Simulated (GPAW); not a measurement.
Planning a run of GPAW 26.7.0 on ZrSe2 (2H monolayer). The input:

```python
import json
import numpy as np
from gpaw.mpi import world
from gpaw import GPAW

calc = GPAW('gs.gpw').fixed_density(kpts={'size': (12, 12, 1), 'gamma': True},
    nbands=88,
    convergence={'bands': 76},
    txt='nscf.txt')
calc.write('full.gpw', mode='all')
res = {}
kpts = calc.get_ibz_k_points()
res['kpts'] = kpts
res['eigenvalues'] = [calc.get_eigenvalues(kpt=k) for k in range(len(kpts))]
res['n_electrons'] = calc.get_number_of_electrons()

if world.rank == 0:
    with open('result.json', 'w') as f:
        json.dump(res, f, default=lambda x: x.tolist())
```

```sh
mpirun -n 8 gpaw python run.py
```

The stored states that it reads are on a 12×12×1 mesh. The cell holds 3 atoms: 1 Zr and 2 Se. Cell: a = 3.606 Å, b = 3.606 Å, c = 14.800 Å, α = 90.0°, β = 90.0°, γ = 120.0°. Vacuum lies along c.

**Question.** How long will it take on 8 MPI ranks of Intel Xeon 6975P-C (Granite Rapids), shared host, and how much memory?

It took 2.6 min; on shared hardware allow 77 s to 5.1 min. Peak host memory was 1.5 GiB.

[Paths, hosts, dates, memory and timing lines, banners, echoed tables and standing remarks are left out of the program output.]

[Logs are printed without paths, hosts, clocks, repeated set-up lines and the standing remarks that a program may print on its own settings, such as how far it seeks lower states.]

[Runs of the session that timed out or met a known fault of the program may be left out.]

[Hosts, paths, dates, database ids (printed as entryN), source tags and the programs' standing remarks are cut or masked in the printed files.]
